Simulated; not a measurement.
# Cr2W in the C11b ordering: electron–phonon coupling and resistivity, part 4 of 5

Wanted: the electron–phonon coupling λ, α²F(ω) and the phonon-limited resistivity of Cr2W in the C11b ordering, on meshes from cheap to dear.

DFT PBEsol, scalar-relativistic, plane waves, PAW.

So far, coupling constant λ: step 7 (resistivity: q 2×2×2, k 6×6×6, scattering 12×12×12) 0.380; step 8 (k-mesh 8×8×8, other occupations) 0.358; step 9 (k-mesh 8×8×8) 0.358. Also log mean phonon energy ħω_log (meV): step 7 24.7; step 8 25.4. The relaxed cell has a = 2.948, c = 8.804 Å (conventional setting).

The structure was built from a prototype and need not be the compound's stable phase.

### Step 10. Couplings from displaced supercells: supercell 2×2×2, k 10×10×10

Displaced supercells give the couplings at their own wavevectors under any functional, without linear response.

input.yaml reads:

```yaml
crystal:
  lattice:
    - [2.948288012, 0.0, 0.0]
    - [0.0, 2.948288012, 0.0]
    - [1.474144006, 1.474144006, 4.4021627539]
  atoms:
    - { symbol: W, position: [0.0, 0.0, 0.0] }
    - { symbol: Cr, position: [0.6716653568, 0.6716653568, 0.6566692865] }
    - { symbol: Cr, position: [0.3283346432, 0.3283346432, 0.3433307135] }
kpoints:
  mp_grid: { grid: [10, 10, 10] }
hamiltonian:
  xc: pbesol
scf:
  occupations: { method: methfessel_paxton, width: 0.2 }
output:
  eigenvalues: true
phonons:
  method: fd
  supercell: [2, 2, 2]
  temperatures: { t_max: 1000, t_step: 50 }
  qpath:
    path:
      - [[0.0, 0.0, 0.0], [0.5, 0.5, 0.5], [0.5, 0.5, 0.75], [0.5, 0.0, 0.5], [0.0, 0.0, 0.0], [0.0, 0.0, 0.5], [0.44393167, 0.0, 0.72196583]]
      - [[0.55606833, 0.0, 0.27803417], [0.0, 0.0, 0.0]]
      - [[0.5, 0.5, 0.5], [0.55606833, 0.44393167, 0.5]]
      - [[0.44393167, 0.44393167, 0.94393167], [0.0, 0.0, 0.5]]
    npoints: 10
  commensurate_couplings: {}
```

Command:

```bash
dft run input.yaml --threads 4 --pin off --max-ram 8192MiB --backend cpu --events-out ev --progress --plain --runs-dir out
```

Numbers of over 12 decimals in the logs are rounded to 6 here.

What it wrote:

```text
[...]
Crystal: 24 atoms, lattice volume = 306.123 Å³
Basis set: ecut = 420 eV, 5949 PW (Γ), exchange–correlation on 80×80×144 points (8 copies of the dense FFT grid, shifted against one another)
Bands: 208, of which v1, the nominal top of the filled ones, is band 168 counted from 1 (167 counted from 0)
Symmetry: 128 space group operations
k-points: 18 of 125
[...]
SCF iter   1: F=—  HF=-135638.003560 eV  |F-HF|=—  |Δ(HF+E_count)|=         —  Δρ=1.18e-7  dr2=3.64e-11  ethr=1.00e-12  ⟨swp⟩=3.0  Hψ=9679  notcnv=0
[...]
SCF iter   2: F=-135638.003560 eV  HF=-135638.003560 eV  |F-HF|=0.00e0  |Δ(HF+E_count)|=    0.00e0  S|Δr|=    0.00e0  Δρ=7.68e-8  dr2=1.59e-11  ethr=1.00e-12  ⟨swp⟩=3.1  Hψ=8163  notcnv=0
SCF 1 converged in 2 iterations: F = -135638.003560 eV  dr2 = 1.59e-11
[...]
Crystal: 3 atoms, lattice volume = 38.265 Å³
Basis set: ecut = 420 eV, 747 PW (Γ), exchange–correlation on 72×72×72 points (8 copies of the dense FFT grid, shifted against one another)
Bands: 26, of which v1, the nominal top of the filled ones, is band 21 counted from 1 (20 counted from 0)
Symmetry: 16 space group operations
k-points: 102 of 1000
[...]
SCF iter   2: F=-16954.750445 eV  HF=-16954.750445 eV  |F-HF|=7.28e-12  |Δ(HF+E_count)|=   2.01e-6  S|Δr|=    0.00e0  Δρ=2.17e-7  dr2=1.22e-11  ethr=1.00e-12  ⟨swp⟩=4.3  Hψ=8334  notcnv=0
SCF 2 converged in 2 iterations: F = -16954.750445 eV  dr2 = 1.22e-11
[...]
Symmetry: 2 space group operations
k-points: 39 of 125 (time reversal used)
[...]
SCF iter   8: F=-135638.003504 eV  HF=-135638.003504 eV  |F-HF|=0.00e0  |Δ(HF+E_count)|=  2.91e-11  S|Δr|=    0.00e0  Δρ=3.86e-8  dr2=5.19e-12  ethr=1.00e-12  ⟨swp⟩=7.0  Hψ=31185  notcnv=0
SCF 3 converged in 8 iterations: F = -135638.003504 eV  dr2 = 5.19e-12
[...]
Symmetry: 8 space group operations
k-points: 18 of 125 (time reversal used)
[...]
SCF iter   9: F=-135638.003515 eV  HF=-135638.003515 eV  |F-HF|=0.00e0  |Δ(HF+E_count)|=  2.91e-11  S|Δr|=    0.00e0  Δρ=2.15e-8  dr2=1.97e-12  ethr=1.00e-12  ⟨swp⟩=5.8  Hψ=14766  notcnv=0
SCF 4 converged in 9 iterations: F = -135638.003515 eV  dr2 = 1.97e-12
[...]
SCF iter   6: F=-135638.003515 eV  HF=-135638.003515 eV  |F-HF|=0.00e0  |Δ(HF+E_count)|=    0.00e0  S|Δr|=    0.00e0  Δρ=8.94e-9  dr2=3.97e-13  ethr=1.00e-12  ⟨swp⟩=5.4  Hψ=12478  notcnv=0
SCF 5 converged in 6 iterations: F = -135638.003515 eV  dr2 = 3.97e-13
[...]
SCF iter   8: F=-135638.003523 eV  HF=-135638.003523 eV  |F-HF|=2.91e-11  |Δ(HF+E_count)|=  5.82e-11  S|Δr|=    0.00e0  Δρ=3.46e-8  dr2=3.87e-12  ethr=1.00e-12  ⟨swp⟩=6.3  Hψ=33984  notcnv=0
SCF 6 converged in 8 iterations: F = -135638.003523 eV  dr2 = 3.87e-12
[...]
SCF converged after 2 iterations
[...]
Free energy (F): -135638.003560 eV
[...]
Internal energy: -135638.020153 eV  (E = F + TS)
E sigma→0 (E₀):  -135638.007708 eV
Entropy (-TS):   0.016592 eV (0.691 meV/atom)
Fermi energy:    20.954510 eV
[...]
--- Forces (eV/Å), atoms counted from 1 ---
  atom   1  W      0.00000000    -0.00000000     0.00000000
  atom   2  Cr    -0.00000000     0.00000000    -0.00012729
  atom   3  Cr     0.00000000     0.00000000     0.00012729
  atom   4  W      0.00000000    -0.00000000    -0.00000000
  atom   5  Cr    -0.00000000     0.00000000    -0.00012729
  atom   6  Cr    -0.00000000     0.00000000     0.00012729
  atom   7  W      0.00000000    -0.00000000    -0.00000000
  atom   8  Cr    -0.00000000    -0.00000000    -0.00012729
  atom   9  Cr     0.00000000     0.00000000     0.00012729
  atom  10  W      0.00000000     0.00000000    -0.00000000
  atom  11  Cr     0.00000000    -0.00000000    -0.00012729
  atom  12  Cr    -0.00000000     0.00000000     0.00012729
  atom  13  W      0.00000000     0.00000000     0.00000000
  atom  14  Cr     0.00000000    -0.00000000    -0.00012729
  atom  15  Cr    -0.00000000     0.00000000     0.00012729
  atom  16  W      0.00000000    -0.00000000     0.00000000
  atom  17  Cr     0.00000000     0.00000000    -0.00012729
  atom  18  Cr    -0.00000000     0.00000000     0.00012729
  atom  19  W      0.00000000     0.00000000    -0.00000000
  atom  20  Cr     0.00000000    -0.00000000    -0.00012729
  atom  21  Cr    -0.00000000     0.00000000     0.00012729
  atom  22  W      0.00000000     0.00000000     0.00000000
  atom  23  Cr     0.00000000    -0.00000000    -0.00012729
  atom  24  Cr    -0.00000000     0.00000000     0.00012729
  max |Σ_I F_I| component: 1.84e-18 eV/Å
--- Band table (eV; the first three rows and the last of 18) ---
  k-point 0: bands = [... 164 lower, 21.0345, 21.0345, 21.0345, 21.2827, 21.2829, 21.2829, 21.3356, 21.3356, ... 36 higher]
  k-point 1: bands = [... 164 lower, 20.7839, 20.7839, 21.0371, 21.0371, 21.0574, 21.4123, 21.5215, 21.5215, ... 36 higher]
  k-point 2: bands = [... 164 lower, 20.4929, 20.4929, 20.6655, 20.6655, 20.7996, 20.7996, 20.7996, 20.7996, ... 36 higher]
  k-point 17: bands = [... 164 lower, 19.6570, 19.6716, 19.7157, 21.2028, 21.2559, 21.3002, 21.7588, 21.7849, ... 36 higher]
--- Phonons: 4 displaced members + reference (amplitude 0.0025 Å, Σ member SCF iterations 31) ---
  symmetry images taken by strict's conditions (phonons.symmetry_images: auto; settled by the electron–phonon couplings asked for (phonons.commensurate_couplings))
  ASR residual: 2.903e-4 → 0.000e0 eV/Å²; symmetrization residual: 6.039e-5 eV/Å²
  largest component of a force at the reference: 1.3e-4 eV/Å
  ASR residual per site (eV/Å²): 1.80e-4 2.90e-4 2.90e-4
  Γ frequencies (cm⁻¹): 0.00 0.00 0.00 197.45 197.45 200.73 200.73 271.61 351.24
[...]
--- Electron–phonon couplings at the supercell's wavevectors ---
  state of the undisplaced supercell: not shown to be the lowest
  width 0.149 eV: 0.9451 states/eV per spin and cell of the deck; 8.1 effective pairs of levels carry the sum of the wavevector with the fewest (too few for a mean over the Fermi surface: type a denser kpoints.mp_grid, or phonons.commensurate_couplings.mesh where the run serves it)
[...]
the sum of the mean-square elements of a wavevector's modes changes by up to 114 % from one width to the next
  largest symmetry spillage (the part of a state that a symmetry operation carries out of the states read, times the state's relative weight): 3.6e-15; largest part of a state at the Fermi level at other wavevectors: 4.2e-15; largest part that the displaced supercells' bands leave out of one (if empty, times its weight): 7.6e-6; largest element of a rigid motion over the largest of one site's: 1.1e-15
```

Wall time 2.5 min (4 threads of Intel Xeon Platinum 8375C at 2.90GHz (Ice Lake), shared host); peak memory 3.2 GiB.

This step gave:

```
zero point energy                                 : 0.1229 eV/cell
highest frequency, solved or plainly interpolated : 351.2 cm⁻¹
Debye temperature (second moment)                 : 428 K
```

At the supercell's wavevectors; few wavevectors, no converged lambda. Couplings at the supercell's wavevectors:

```
channel   q1   q2   q3  star  mode  omega (meV)  lambda, width 0.149 eV  lambda, width 0.298 eV  <D²> (eV/Å)², width 0.149 eV  <D²> (eV/Å)², width 0.298 eV
      1    0    0    0     1     4        24.48                 0.06728                 0.08366                        0.2098                        0.3701
      1    0    0    0     1     5        24.48                 0.06728                 0.08366                        0.2098                        0.3701
      1    0    0    0     1     6        24.89                    0.39                    0.27                         0.931                        0.9145
      1    0    0    0     1     7        24.89                    0.39                    0.27                         0.931                        0.9145
      1    0    0    0     1     8        33.68                 0.01145                 0.05036                       0.06752                        0.4215
      1    0    0    0     1     9        43.55                 0.07986                  0.0825                        0.5837                        0.8556
      1    0    0  0.5     1     1        11.09                  0.0362                 0.02862                       0.07639                       0.07039
      1    0    0  0.5     1     2        11.09                  0.0362                 0.02862                       0.07639                       0.07039
      1    0    0  0.5     1     3        18.87                 0.04406                 0.03668                       0.09885                       0.09588
      1    0    0  0.5     1     4        18.87                 0.04406                 0.03668                       0.09885                       0.09588
      1    0    0  0.5     1     5        19.98                 0.02565                 0.04925                        0.2276                        0.5092
      1    0    0  0.5     1     6        29.42                 0.06151                  0.1325                        0.3663                        0.9191
      1    0    0  0.5     1     7        29.42                 0.06151                  0.1325                        0.3663                        0.9191
      1    0    0  0.5     1     8         33.5                 0.01509                  0.0196                        0.1067                        0.1615
      1    0    0  0.5     1     9        35.85                 0.02943                 0.07498                        0.2384                        0.7079
      1    0  0.5    0     4     1        15.15                  0.1177                  0.1093                        0.6909                        0.7175
      1    0  0.5    0     4     2         16.2                  0.0588                 0.06328                        0.3446                        0.4147
      1    0  0.5    0     4     3        24.52                  0.1661                  0.1539                        0.7489                         0.776
      1    0  0.5    0     4     4        24.61                 0.06488                 0.06508                        0.2922                        0.3277
      1    0  0.5    0     4     5        24.69                 0.01638                 0.01808                        0.2146                        0.2649
      1    0  0.5    0     4     6        31.12                 0.05055                 0.06031                        0.3642                        0.4859
      1    0  0.5    0     4     7        36.09                 0.02828                 0.02826                        0.2925                        0.3269
      1    0  0.5    0     4     8        37.64                   0.039                 0.04232                         0.411                        0.4988
      1    0  0.5    0     4     9        39.66                 0.04116                 0.03288                        0.5069                        0.4529
      1  0.5  0.5    0     2     1        16.81                 0.09558                  0.1269                        0.6713                         1.025
      1  0.5  0.5    0     2     2        22.34                 0.03597                 0.02595                        0.4577                        0.3798
      1  0.5  0.5    0     2     3        23.03                  0.0137                  0.0119                        0.1939                        0.1937
      1  0.5  0.5    0     2     4        31.55                 0.04644                  0.0592                        0.4462                        0.6541
      1  0.5  0.5    0     2     5        34.63                 0.07827                 0.04551                        0.8369                        0.5597
      1  0.5  0.5    0     2     6        34.65                 0.03893                 0.03607                        0.4169                        0.4442
      1  0.5  0.5    0     2     7        35.98                  0.0174                 0.02138                         0.201                        0.2839
      1  0.5  0.5    0     2     8        36.47                 0.01903                 0.02094                         0.238                        0.3011
      1  0.5  0.5    0     2     9        38.06                 0.02304                 0.02682                        0.3191                         0.427
```

Among the solved wavevectors the lowest mode, translations apart, is 89.4 cm⁻¹, so these are real on this k mesh.

### Step 11. Resistivity: q 3×3×3, k 9×9×9, scattering 16×16×16

The next rung changes the q mesh, which sets the reach of the force constants and couplings; the k mesh of the density and its response; the scattering mesh, which samples the Fermi surface; the phonon self-energy between the q points, now taken in.

Changes to input.yaml since step 10:

```diff
@@ -10,3 +10,3 @@
 kpoints:
-  mp_grid: { grid: [10, 10, 10] }
+  mp_grid: { grid: [9, 9, 9] }
 hamiltonian:
@@ -18,4 +18,4 @@
 phonons:
-  method: fd
-  supercell: [2, 2, 2]
+  method: dfpt
+  qmesh: [3, 3, 3]
   temperatures: { t_max: 1000, t_step: 50 }
@@ -28,2 +28,4 @@
     npoints: 10
-  commensurate_couplings: {}
+  electrical_resistivity:
+    mesh: [16, 16, 16]
+    temperatures: [20.0, 50.0, 77.0, 100.0, 150.0, 200.0, 300.0, 400.0, 600.0, 800.0]
```

What it wrote:

```text
[...]
Crystal: 3 atoms, lattice volume = 38.265 Å³
Basis set: ecut = 420 eV, 747 PW (Γ), exchange–correlation on 72×72×72 points (8 copies of the dense FFT grid, shifted against one another)
Bands: 26, of which v1, the nominal top of the filled ones, is band 21 counted from 1 (20 counted from 0)
Symmetry: 16 space group operations
k-points: 75 of 729
[...]
600.00      1.8756e1              no      1.9187e1      1.9187e1      1.7894e1        1.9603e1          1.9562e1
    800.00      2.5138e1              no      2.5610e1      2.5610e1      2.4193e1        2.6626e1          2.6202e1
[...]
vibrations of 27 cells: unjudged by the run; compare a larger repeat
[...]
at the force constants' own smearing the fine mesh and the k-points of their solves give squared frequencies that differ by 7.9 % of the larger at the most, at (0, 0, 0)
[key lines of the parts left out:]
SCF converged after 9 iterations
Free energy (F): -16954.750319 eV
Fermi energy:    20.980736 eV
```

It took 13 min on 4 threads; peak memory 5.5 GiB.

Numbers from this step:

```yaml
zero_point_energy: 0.1230 eV/cell
highest_frequency_solved_or_plainly_interpolated: 343.7 cm⁻¹
resistivity_at_300_k: 8.778 μΩ cm, mean of the axes
coupling_constant_lambda: 0.3629
density_of_states_at_the_fermi_level: 0.9538 states/eV a spin and cell
log_mean_phonon_energy_omega_log: 25.66 meV
transport_coupling_constant_lambda_tr: 0.3568, 0.3568, 0.3533 (xx, yy, zz)
drude_plasma_energy: 6.447, 6.447, 6.707 eV (xx, yy, zz)
resistivity_times_mean_free_path: 7.419, 7.419, 6.378 × 10⁻¹⁶ Ω m² (xx, yy, zz)
second_moment_phonon_energy_omega: 28.31 meV, from the broadened α²F curve
```

By its own test the run is not converged in the mesh. λ = 0.363 and 8.78 μΩ cm at 300 K, against 0.358 and 8.77 in the run with q 2×2×2, k 8×8×8, scattering 12×12×12 (+1.4 % and +0.1 %).

### Step 12. The ladder

Times are for 4 threads of Intel Xeon Platinum 8375C at 2.90GHz (Ice Lake), shared host. The runs compared:

```
no.                                    run  resistivity at 300 K (μΩ cm, mean of the axes)  coupling constant λ  log mean phonon energy ħω_log (meV)     time  memory (GiB)
  1  q 2×2×2, k 6×6×6, scattering 12×12×12                                           9.253               0.3796                                24.67  2.3 min           1.5
  2  q 2×2×2, k 8×8×8, scattering 12×12×12                                           8.767                0.358                                25.44  2.9 min           1.6
  3  q 3×3×3, k 9×9×9, scattering 16×16×16                                           8.778               0.3629                                25.66   13 min           5.5
```

(Part 4 of 5 ends here.)

[Logs are printed without paths, hosts, clocks, repeated set-up lines and the standing remarks that a program may print on its own settings, such as how far it seeks lower states.]

[Hosts, paths, dates, database ids (printed as entryN), source tags and the programs' standing remarks are cut or masked in the printed files.]
